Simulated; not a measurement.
**Li chain started as a zigzag under tension and compression**

Aim: how do moment and conductance of the Li chain started as a zigzag follow its length?

Main program and level: unnamed code; DFT PBE, plane waves, PAW; relaxation of a chain's period, in the first sound run; inputs show where later runs differ.

This is a report of a sequence of runs, with most program output left out.

**1. Starting point**

The cell holds 2 atoms: 2 Li. Cell: a = 9.000 Å, b = 7.500 Å, c = 4.295 Å, α = 90.0°, β = 90.0°, γ = 90.0°. Vacuum lies along a and b. The structure's axis is c.

**2. The relaxed wire**

Band widths follow the bond lengths, so the chain is relaxed first. The atoms and the third cell vector are free; the box across stays fixed as vacuum. Moments are seeded so that a magnetic state can form if it lies lower. A Fermi-Dirac smearing is set since the result may be a metal. The pressure printed is a third of the stress's trace over the whole box, vacuum included; only the stress along the axis is relaxed.

Contents of input.yaml:

```yaml
crystal:
  lattice:
    - [9.0, 0.0, 0.0]
    - [0.0, 7.5, 0.0]
    - [0.0, 0.0, 4.2946570917]
  atoms:
    - { symbol: Li, position: [0.436569176, 0.5, 0.0], spin: 0.5 }
    - { symbol: Li, position: [0.563430824, 0.5, 0.5], spin: 0.5 }
magnetization:
  spin_polarized: true
kpoints:
  mp_grid: { grid: [1, 1, 19] }
scf:
  occupations: { method: fermi_dirac, width: 0.05 }
hamiltonian:
  xc: pbe
relax:
  cell: { fix: [a, b, alpha, beta, gamma] }
  max_steps: 60
```

Command:

```
> dft run input.yaml --threads 4 --pin off --max-ram 8192MiB --backend cpu --events-out ev --progress --plain --runs-dir out
```

Wall time 21 s (4 threads of Arm Neoverse N1, shared host); peak memory 0.44 GiB; 78 s of CPU time.

Step by step:

```tsv
step	energy less that of the first step (eV)	largest force component (eV/Å)	pressure (GPa)	volume (Å³)
1	0.0000	0.9968	0.43	289.89
2	-0.3096	0.5432	0.05	291.48
3	-0.4406	0.1159	-0.24	287.89
4	-0.4640	0.0234	-0.33	281.45
5	-0.4968	0.0319	-0.31	266.95
6	-0.5203	0.0030	-0.25	252.88
7	-0.5400	0.0660	-0.18	238.79
8	-0.5605	0.0283	-0.12	224.51
9	-0.5621	0.0060	-0.08	218.48
10*	-0.5620	0.0059	-0.08	218.48
```

Relaxation steps marked * repeat the geometry before them on a plane-wave basis chosen anew for their cell, so energy and pressure can jump there.

The run keeps the 8 symmetry operations that it works with, so distortions that break them were not tested.

```tsv
cell as run	before	after	change
c (Å)	4.295	3.237	-24.6 %
```

The atoms that moved most (Å, along periodic axes as changes of fractional coordinates times the final cell, across vacuum about the mean position):

```tsv
atom	dx	dy	dz	length
Li1	-0.639	0.000	0.000	0.639
Li2	0.639	0.000	0.000	0.639
```

Final coordinates:

```xyz
2
Lattice="9.0000 0.0000 0.0000 0.0000 7.5000 0.0000 0.0000 0.0000 3.2368" Properties=species:S:1:pos:R:3
Li    3.2902    3.7500    0.0000
Li    5.7098    3.7500    1.6184
```

This step gave:

| Quantity | Value |
| --- | --- |
| energy at zero smearing | -407.8792 eV |
| total moment | 0.3315 μB |
| absolute moment | 0.3982 μB |
| cell length along the wire | 3.237 Å |

The cell's length comes to 3.237 Å with an absolute moment of 0.40 μB a cell. That is -25 % against the start, more than a small adjustment.

The cell shrank by 24.6 % in its periodic edges. First to last step the energy falls by 0.562 eV, across changes of basis; the largest move, 0.64 Å, is that of Li1 and 1 other atom alike.

**3. At a strained period, period over the relaxed period 0.88, k-mesh 1×1×29**

This step: DFT PBE, plane waves, PAW; relaxation at a fixed period.

The period is set to 0.88 times the relaxed one and the atoms relax within it: the two rows can move towards or away from each other, so bond angles take up part of the strain.

The cell differs from the one that the last finished run ended in (c 3.237 → 2.848 Å).

input.yaml, the sections that differ from step 2:

```yaml
crystal:
  lattice:
    - [9.0, 0.0, 0.0]
    - [0.0, 7.5, 0.0]
    - [0.0, 0.0, 2.8483730168]
  atoms:
    - { symbol: Li, position: [0.365582281, 0.5, 0.0], spin: 0.5 }
    - { symbol: Li, position: [0.634417719, 0.5, 0.5], spin: 0.5 }
kpoints:
  mp_grid: { grid: [1, 1, 29] }
relax:
  max_steps: 40
# magnetization, scf, hamiltonian: as in step 2
```

Run time: 5.7 s. Hardware: 4 threads; peak memory 0.38 GiB; 21 s of CPU time.

Step by step:

```tsv
step	energy less that of the first step (eV)	largest force component (eV/Å)
1	0.0000	0.1203
2	-0.0058	0.0139
3	-0.0059	0.0009
```

The run keeps the 8 symmetry operations that it works with, so distortions that break them were not tested.

The atoms that moved most (Å):

```tsv
atom	dx	dy	dz	length
Li1	-0.051	0.000	0.000	0.051
Li2	0.051	0.000	0.000	0.051
```

The relaxed structure:

```cif
data_structure
_symmetry_space_group_name_H-M 'P 1'
_symmetry_Int_Tables_number 1
_cell_length_a 9.0000
_cell_length_b 7.5000
_cell_length_c 2.8484
_cell_angle_alpha 90.000
_cell_angle_beta 90.000
_cell_angle_gamma 90.000
_cell_volume 192.27
loop_
_atom_site_label
_atom_site_type_symbol
_atom_site_fract_x
_atom_site_fract_y
_atom_site_fract_z
_atom_site_occupancy
Li1 Li 0.35993 0.50000 0.00000 1
Li2 Li 0.64007 0.50000 0.50000 1
```

Numbers from this step:

```
energy at zero smearing : -407.8049 eV
total moment            : 0.4214 μB
absolute moment         : 0.5450 μB
```

The relaxation ends 2.9 meV an atom lower, with a largest force component of 9.0e-4 eV/Å.

**4. The chain at a fixed length, period over the relaxed period 0.88, k-mesh 1×1×29**

This step: DFT PBE, plane waves, PAW; channels and complex bands of a perfect chain.

The period is set to 0.88 times the relaxed one: the two rows can move towards or away from each other, so bond angles take up part of the strain.

input.yaml, the sections that differ from step 3:

```yaml
crystal:
  lattice:
    - [9.0, 0.0, 0.0]
    - [0.0, 7.5, 0.0]
    - [0.0, 0.0, 2.8483730168]
  atoms:
    - { symbol: Li, position: [0.3599306719, 0.5, 0.0], spin: 0.05 }
    - { symbol: Li, position: [0.6400693281, 0.5, 0.5], spin: 0.05 }
output:
  transmission:
    e_range: [-2, 2]
    de: 0.035
    kmesh: [1, 1]
    reduced_basis: true
    leads: [[0, 0]]
  stress: true
# magnetization, kpoints, scf, hamiltonian: as in step 3
# relax: removed
```

The job ended after 40 s (4 threads; peak memory 0.51 GiB; 2.3 min of CPU time).

Numbers from this step:

```
channels at the energy nearest the Fermi level, spin up   : 2
channels at the energy nearest the Fermi level, spin down : 1
conductance of the lead as this run defines it            : 1.500 G₀
band gap                                                  : 0 eV
```

The open channels of the lead by energy, zero at the Fermi level:

```tsv
energy (eV)	spin up	spin down
-2.000	1	0
-1.790	1	1
-1.615	1	1
-1.405	1	1
-1.195	1	1
-0.985	1	1
-0.810	1	1
-0.600	1	1
-0.390	2	1
-0.215	2	1
-0.005	2	1
0.205	2	1
0.415	3	2
0.590	4	2
0.800	4	4
1.010	4	4
1.185	2	4
1.395	2	4
1.605	2	2
1.815	2	2
```

At the computed energy nearest the Fermi level there are 2 spin-up and 1 spin-down channels, and the thermal average gives 1.50 G₀.

**5. At a strained period, period over the relaxed period 0.92, k-mesh 1×1×27**

This step: DFT PBE, plane waves, PAW; relaxation at a fixed period.

The period is set to 0.92 times the relaxed one and the atoms relax within it: the two rows can move towards or away from each other, so bond angles take up part of the strain.

The cell differs from the one that the last finished run ended in (c 2.848 → 2.978 Å).

input.yaml, the sections that differ from step 4:

```yaml
crystal:
  lattice:
    - [9.0, 0.0, 0.0]
    - [0.0, 7.5, 0.0]
    - [0.0, 0.0, 2.9778445175]
  atoms:
    - { symbol: Li, position: [0.365582281, 0.5, 0.0], spin: 0.5 }
    - { symbol: Li, position: [0.634417719, 0.5, 0.5], spin: 0.5 }
kpoints:
  mp_grid: { grid: [1, 1, 27] }
relax:
  max_steps: 40
# magnetization, scf, hamiltonian: as in step 4
# output: removed
```

It took 5.3 s on 4 threads; peak memory 0.38 GiB.

Relaxation path:

```tsv
step	energy less that of the first step (eV)	largest force component (eV/Å)
1	0.0000	0.0865
2	-0.0033	0.0013
3	-0.0033	0.0013
```

The run keeps the 8 symmetry operations that it works with, so distortions that break them were not tested.

The atoms that moved most (Å):

```tsv
atom	dx	dy	dz	length
Li1	-0.039	0.000	0.000	0.039
Li2	0.039	0.000	0.000	0.039
```

Final coordinates:

```xyz
2
Lattice="9.0000 0.0000 0.0000 0.0000 7.5000 0.0000 0.0000 0.0000 2.9778" Properties=species:S:1:pos:R:3
Li    3.2515    3.7500    0.0000
Li    5.7485    3.7500    1.4889
```

The relaxation ends 1.7 meV an atom lower, with a largest force component of 0.0013 eV/Å.

**6. The chain at a fixed length, period over the relaxed period 0.92, k-mesh 1×1×27**

This step: DFT PBE, plane waves, PAW; channels and complex bands of a perfect chain.

The period is set to 0.92 times the relaxed one: the two rows can move towards or away from each other, so bond angles take up part of the strain.

input.yaml, the sections that differ from step 5:

```yaml
crystal:
  lattice:
    - [9.0, 0.0, 0.0]
    - [0.0, 7.5, 0.0]
    - [0.0, 0.0, 2.9778445175]
  atoms:
    - { symbol: Li, position: [0.3612795959, 0.5, 0.0], spin: 0.05 }
    - { symbol: Li, position: [0.6387204041, 0.5, 0.5], spin: 0.05 }
output:
  transmission:
    e_range: [-2, 2]
    de: 0.035
    kmesh: [1, 1]
    reduced_basis: true
    leads: [[0, 0]]
  stress: true
# magnetization, kpoints, scf, hamiltonian: as in step 5
# relax: removed
```

It took 38 s on 4 threads; peak memory 0.51 GiB.

At the computed energy nearest the Fermi level there are 2 spin-up and 1 spin-down channels, and the thermal average gives 1.50 G₀.

**7. Strain along the wire, period over the relaxed period 0.96, k-mesh 1×1×26**

This step: DFT PBE, plane waves, PAW; relaxation at a fixed period.

The period is set to 0.96 times the relaxed one and the atoms relax within it: the two rows can move towards or away from each other, so bond angles take up part of the strain.

The cell differs from the one that the last finished run ended in (c 2.978 → 3.107 Å).

input.yaml, the sections that differ from step 6:

```yaml
crystal:
  lattice:
    - [9.0, 0.0, 0.0]
    - [0.0, 7.5, 0.0]
    - [0.0, 0.0, 3.1073160183]
  atoms:
    - { symbol: Li, position: [0.365582281, 0.5, 0.0], spin: 0.5 }
    - { symbol: Li, position: [0.634417719, 0.5, 0.5], spin: 0.5 }
kpoints:
  mp_grid: { grid: [1, 1, 26] }
relax:
  max_steps: 40
# magnetization, scf, hamiltonian: as in step 6
# output: removed
```

The job ended after 4.2 s (4 threads; peak memory 0.4 GiB; 16 s of CPU time).

Relaxation path:

```tsv
step	energy less that of the first step (eV)	largest force component (eV/Å)
1	0.0000	0.0486
2	-0.0011	0.0046
3	-0.0011	0.0046
```

Forces are held to the 8 operations that the run works with; a distortion that breaks them can't arise in this run.

The atoms that moved most (Å):

```tsv
atom	dx	dy	dz	length
Li1	-0.021	0.000	0.000	0.021
Li2	0.021	0.000	0.000	0.021
```

Final coordinates:

```xyz
2
Lattice="9.0000 0.0000 0.0000 0.0000 7.5000 0.0000 0.0000 0.0000 3.1073" Properties=species:S:1:pos:R:3
Li    3.2694    3.7500    0.0000
Li    5.7306    3.7500    1.5537
```

The relaxation ends 0.5 meV an atom lower, with a largest force component of 0.0046 eV/Å.

**8. The chain at a fixed length, period over the relaxed period 0.96, k-mesh 1×1×26**

This step: DFT PBE, plane waves, PAW; channels and complex bands of a perfect chain.

The period is set to 0.96 times the relaxed one: the two rows can move towards or away from each other, so bond angles take up part of the strain.

input.yaml, the sections that differ from step 7:

```yaml
crystal:
  lattice:
    - [9.0, 0.0, 0.0]
    - [0.0, 7.5, 0.0]
    - [0.0, 0.0, 3.1073160183]
  atoms:
    - { symbol: Li, position: [0.3632611799, 0.5, 0.0], spin: 0.5 }
    - { symbol: Li, position: [0.6367388201, 0.5, 0.5], spin: 0.5 }
output:
  transmission:
    e_range: [-2, 2]
    de: 0.035
    kmesh: [1, 1]
    reduced_basis: true
    leads: [[0, 0]]
  stress: true
# magnetization, kpoints, scf, hamiltonian: as in step 7
# relax: removed
```

Wall time 44 s (4 threads); peak memory 0.52 GiB; 2.5 min of CPU time.

At the computed energy nearest the Fermi level there are 2 spin-up and 1 spin-down channels, and the thermal average gives 1.50 G₀.

**9. Strain along the wire, period over the relaxed period 1, k-mesh 1×1×25**

This step: DFT PBE, plane waves, PAW; relaxation at a fixed period.

The period is set to 1.0 times the relaxed one and the atoms relax within it, as the point of reference.

input.yaml, the sections that differ from step 8:

```yaml
crystal:
  lattice:
    - [9.0, 0.0, 0.0]
    - [0.0, 7.5, 0.0]
    - [0.0, 0.0, 3.2367875191]
  atoms:
    - { symbol: Li, position: [0.365582281, 0.5, 0.0], spin: 0.5 }
    - { symbol: Li, position: [0.634417719, 0.5, 0.5], spin: 0.5 }
kpoints:
  mp_grid: { grid: [1, 1, 25] }
relax:
  max_steps: 40
# magnetization, scf, hamiltonian: as in step 8
# output: removed
```

It took 2.8 s on 4 threads; peak memory 0.39 GiB; 10 s of CPU time.

No atom moved by 0.005 Å in the relaxation.

**10. The chain at a fixed length, period over the relaxed period 1, k-mesh 1×1×25**

This step: DFT PBE, plane waves, PAW; channels and complex bands of a perfect chain.

The period is set to 1.0 times the relaxed one, as the point of reference.

Changes to input.yaml since step 9:

```diff
@@ -16,3 +16,9 @@
   xc: pbe
-relax:
-  max_steps: 40
+output:
+  transmission:
+    e_range: [-2, 2]
+    de: 0.035
+    kmesh: [1, 1]
+    reduced_basis: true
+    leads: [[0, 0]]
+  stress: true
```

Elapsed: 41 s, on 4 threads; peak memory 0.51 GiB; 2.4 min of CPU time.

Open channels of the lead against energy, zero at the Fermi level:

```tsv
energy (eV)	spin up	spin down
-2.000	0	0
-1.895	1	0
-1.790	1	1
-1.685	1	1
-1.615	1	1
-1.510	1	1
-1.405	1	1
-1.300	1	1
-1.195	1	1
-1.090	1	1
-0.985	1	1
-0.915	1	1
-0.810	1	1
-0.705	1	1
-0.600	1	1
-0.495	1	1
-0.390	1	1
-0.285	1	1
-0.215	2	1
-0.110	2	1
-0.005	2	1
0.100	2	1
0.205	2	1
0.310	2	1
0.415	2	2
0.485	2	2
0.590	3	2
0.695	3	2
0.800	4	2
0.905	4	3
1.010	2	4
1.115	2	4
1.185	2	4
1.290	2	4
1.395	2	2
1.500	2	2
1.605	2	2
1.710	2	2
1.815	2	2
1.885	2	2
```

At the computed energy nearest the Fermi level there are 2 spin-up and 1 spin-down channels, and the thermal average gives 1.50 G₀.

**11. Strain along the wire, period over the relaxed period 1.04, k-mesh 1×1×24**

This step: DFT PBE, plane waves, PAW; relaxation at a fixed period.

The period is set to 1.04 times the relaxed one and the atoms relax within it: the two rows can move towards or away from each other, so bond angles take up part of the strain.

The cell differs from the one that the last finished run ended in (c 3.237 → 3.366 Å).

input.yaml, the sections that differ from step 10:

```yaml
crystal:
  lattice:
    - [9.0, 0.0, 0.0]
    - [0.0, 7.5, 0.0]
    - [0.0, 0.0, 3.3662590198]
  atoms:
    - { symbol: Li, position: [0.365582281, 0.5, 0.0], spin: 0.5 }
    - { symbol: Li, position: [0.634417719, 0.5, 0.5], spin: 0.5 }
kpoints:
  mp_grid: { grid: [1, 1, 24] }
relax:
  max_steps: 40
# magnetization, scf, hamiltonian: as in step 10
# output: removed
```

The job ended after 3.9 s (4 threads; peak memory 0.4 GiB).

The relaxation ends 0.3 meV an atom lower, with a largest force component of 0.0079 eV/Å.

**12. At a set period, period over the relaxed period 1.04, k-mesh 1×1×24**

This step: DFT PBE, plane waves, PAW; channels and complex bands of a perfect chain.

The period is set to 1.04 times the relaxed one: the two rows can move towards or away from each other, so bond angles take up part of the strain.

input.yaml, the sections that differ from step 11:

```yaml
crystal:
  lattice:
    - [9.0, 0.0, 0.0]
    - [0.0, 7.5, 0.0]
    - [0.0, 0.0, 3.3662590198]
  atoms:
    - { symbol: Li, position: [0.3670041286, 0.5, 0.0], spin: 0.5 }
    - { symbol: Li, position: [0.6329958714, 0.5, 0.5], spin: 0.5 }
output:
  transmission:
    e_range: [-2, 2]
    de: 0.035
    kmesh: [1, 1]
    reduced_basis: true
    leads: [[0, 0]]
  stress: true
# magnetization, kpoints, scf, hamiltonian: as in step 11
# relax: removed
```

Elapsed: 55 s, on 4 threads; peak memory 0.52 GiB; 2.9 min of CPU time.

At the computed energy nearest the Fermi level there are 2 spin-up and 1 spin-down channels, and the thermal average gives 1.50 G₀. The change of length costs 0.005 eV a cell and leaves an absolute moment of 0.35 μB a cell.

**13. At a strained period, period over the relaxed period 1.08, k-mesh 1×1×23**

This step: DFT PBE, plane waves, PAW; relaxation at a fixed period.

The period is set to 1.08 times the relaxed one and the atoms relax within it: the two rows can move towards or away from each other, so bond angles take up part of the strain.

The cell differs from the one that the last finished run ended in (c 3.366 → 3.496 Å).

input.yaml, the sections that differ from step 12:

```yaml
crystal:
  lattice:
    - [9.0, 0.0, 0.0]
    - [0.0, 7.5, 0.0]
    - [0.0, 0.0, 3.4957305206]
  atoms:
    - { symbol: Li, position: [0.365582281, 0.5, 0.0], spin: 0.5 }
    - { symbol: Li, position: [0.634417719, 0.5, 0.5], spin: 0.5 }
kpoints:
  mp_grid: { grid: [1, 1, 23] }
relax:
  max_steps: 40
# magnetization, scf, hamiltonian: as in step 12
# output: removed
```

It took 5.2 s on 4 threads; peak memory 0.4 GiB; 19 s of CPU time.

The relaxation ends 1.9 meV an atom lower, with a largest force component of 0.0027 eV/Å.

**14. The chain at a fixed length, period over the relaxed period 1.08, k-mesh 1×1×23**

This step: DFT PBE, plane waves, PAW; channels and complex bands of a perfect chain.

The period is set to 1.08 times the relaxed one: the two rows can move towards or away from each other, so bond angles take up part of the strain.

input.yaml, the sections that differ from step 13:

```yaml
crystal:
  lattice:
    - [9.0, 0.0, 0.0]
    - [0.0, 7.5, 0.0]
    - [0.0, 0.0, 3.4957305206]
  atoms:
    - { symbol: Li, position: [0.3707914072, 0.5, 0.0], spin: 0.5 }
    - { symbol: Li, position: [0.6292085928, 0.5, 0.5], spin: 0.5 }
output:
  transmission:
    e_range: [-2, 2]
    de: 0.035
    kmesh: [1, 1]
    reduced_basis: true
    leads: [[0, 0]]
  stress: true
# magnetization, kpoints, scf, hamiltonian: as in step 13
# relax: removed
```

The job ended after 51 s (4 threads; peak memory 0.52 GiB; 2.7 min of CPU time).

At the computed energy nearest the Fermi level there are 2 spin-up and 1 spin-down channels, and the thermal average gives 1.48 G₀. The change of length costs 0.016 eV a cell and leaves an absolute moment of 0.26 μB a cell.

**15. At a strained period, period over the relaxed period 1.13, k-mesh 1×1×22**

This step: DFT PBE, plane waves, PAW; relaxation at a fixed period.

The period is set to 1.13 times the relaxed one and the atoms relax within it: the two rows can move towards or away from each other, so bond angles take up part of the strain.

The cell differs from the one that the last finished run ended in (c 3.496 → 3.658 Å).

input.yaml, the sections that differ from step 14:

```yaml
crystal:
  lattice:
    - [9.0, 0.0, 0.0]
    - [0.0, 7.5, 0.0]
    - [0.0, 0.0, 3.6575698966]
  atoms:
    - { symbol: Li, position: [0.365582281, 0.5, 0.0], spin: 0.5 }
    - { symbol: Li, position: [0.634417719, 0.5, 0.5], spin: 0.5 }
kpoints:
  mp_grid: { grid: [1, 1, 22] }
relax:
  max_steps: 40
# magnetization, scf, hamiltonian: as in step 14
# output: removed
```

The job ended after 7.2 s (4 threads; peak memory 0.41 GiB; 27 s of CPU time).

The relaxation ends 6.3 meV an atom lower, with a largest force component of 7.1e-4 eV/Å.

(Continued in part 2 of 2.)

[Logs are printed without paths, hosts, clocks, repeated set-up lines and the standing remarks that a program may print on its own settings, such as how far it seeks lower states.]

[Hosts, paths, dates, database ids (printed as entryN), source tags and the programs' standing remarks are cut or masked in the printed files.]
